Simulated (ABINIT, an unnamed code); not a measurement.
Records of electronic-structure calculations.

```
! title: Ba2C (Fm-3m): zone-centre phonons
! method: DFT LDA, scalar-relativistic, plane waves, PseudoDojo norm-conserving pseudopotentials
! program: ABINIT 10.8.3
! settings of one run: cutoff 37 Ha, 8×8×8 k-mesh, nonlocal form spherical harmonics, Gaussian occupations, smearing width 0.01 Ha, q point (0, 0, 0), tolvrs 1.00e-10
! notes: The structure was built from a prototype and need not be the compound’s stable phase. Spin-orbit coupling is left out, which can matter for the heavy elements here. In a metal the frequencies hang on the k mesh and the smearing, most of all near Kohn anomalies.
! space group after relaxation: Fm-3m
! volume per atom: 26.8 Å³
! highest optical zone-centre mode (no LO-TO term): 244.1 cm⁻¹
! lowest optical zone-centre mode: 71.0 cm⁻¹
! imaginary optical modes at the zone centre (no q mesh in this session): none
CELL_PARAMETERS angstrom
0.00000 3.42356 3.42356
3.42356 0.00000 3.42356
3.42356 3.42356 0.00000
ATOMIC_POSITIONS crystal
Ba 0.25000 0.25000 0.25000
Ba 0.75000 0.75000 0.75000
C 0.00000 0.00000 0.00000
```

Wall times in the study that this comes from, which may hold more runs than are used here (LDA, Ba2C, 3 atoms), on shared hosts:

| program | run | k-mesh | cutoff | hardware | runs | wall time |
| --- | --- | --- | --- | --- | --- | --- |
| unnamed code | SCF | 4×4×4 | 1006.8 eV | 4 threads of Arm Neoverse V1 | 1 | 1.9 s |
| unnamed code | cell relaxation | 8×8×8 | 1006.8 eV | 4 threads of Arm Neoverse V1 | 1 | 30 s |
| unnamed code | cell relaxation | 10×10×10 | 1006.8 eV | 4 threads of Arm Neoverse V1 | 1 | 9.7 s |

Each time is that of one step. Some steps read the files of earlier runs, which need not all be listed here.

[Host names and launcher messages were left out of these logs when they were recorded.]

[Logs are printed without paths, hosts, clocks, repeated set-up lines and the standing remarks that a program may print on its own settings, such as how far it seeks lower states.]

[Hosts, paths, dates, database ids (printed as entryN), source tags and the programs' standing remarks are cut or masked in the printed files.]
